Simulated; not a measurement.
A series of runs on TeWS (2H monolayer (Janus)).

The cell holds 3 atoms: 1 W, 1 S and 1 Te. Cell: a = 3.317 Å, b = 3.317 Å, c = 30.000 Å, α = 90.0°, β = 90.0°, γ = 120.0°. Vacuum lies along c.

```xyz
3
Lattice="3.3167 0.0000 0.0000 -1.6584 2.8724 0.0000 0.0000 0.0000 30.0000" Properties=species:S:1:pos:R:3
W     0.0000    1.9149   15.2142
S     1.6584    0.9575   16.6911
Te    1.6584    0.9575   13.3089
```

The structure was relaxed with PBEsol. The runs that relaxed it are not among those shown. Spin-orbit coupling is left out unless a run names it.

G0W0 on PBEsol, 6×6×1 mesh, PAW set soft_1 files, bands and screening cutoff raised together. Program: an electronic-structure code.

```csv
run,1000 / bands,G0W0 gap (eV)
"1035 bands, 135 eV",0.9662,2.086
"572 bands, 90 eV",1.748,2.074
"109 bands, 27 eV",9.174,2.070
```

Question: Fit the values against 1000 / bands by a straight line and predict the withheld run, 275 bands, 54 eV (1000 / bands = 3.636). How good is the prediction?

Least squares: the means are x = 3.963 and y = 2.077 eV; Σ(x − x̄)(y − ȳ) = -0.05956 and Σ(x − x̄)² = 41.04, so the slope is -0.001451.

G0W0: 2.083 −0.00145 x eV, with an r.m.s. residual of 0.004 eV. It predicts 2.077 eV; the run gave 2.069 eV, a miss of −0.008 eV, 47 % of the range of the series.

With all rows in place the slope between neighbours lies between -0.01487 and +9.443e-05, so the series is no line and its intercept is not to be trusted.

Limits: not at the basis limit; coarse mesh for a sheet; no spin-orbit coupling.

[Paths, hosts, dates, memory and timing lines, banners, echoed tables and standing remarks are left out of the program output.]

Wall times in the study that this comes from, which may hold more runs than are used here (G0W0, PBEsol, TeWS, 3 atoms, k-mesh 6×6×1, cutoff 420 eV, contour deformation), all on 4 threads of Arm Neoverse V2, shared host:

| empty bands | screening cutoff | wall time |
| --- | --- | --- |
| 554 | 90 eV | 5.7 min |
| 257 | 54 eV | 70 s |
| 91 | 27 eV | 19 s |
| 1017 | 135 eV | 25 min |

[Logs are printed without paths, hosts, clocks, repeated set-up lines and the standing remarks that a program may print on its own settings, such as how far it seeks lower states.]

[Runs of the session that timed out or met a known fault of the program may be left out.]

[Cells called generated may have been cut or substituted from an entry of the Crystallography Open Database or the Materials Project.]

[Hosts, paths, dates, database ids (printed as entryN), source tags and the programs' standing remarks are cut or masked in the printed files.]
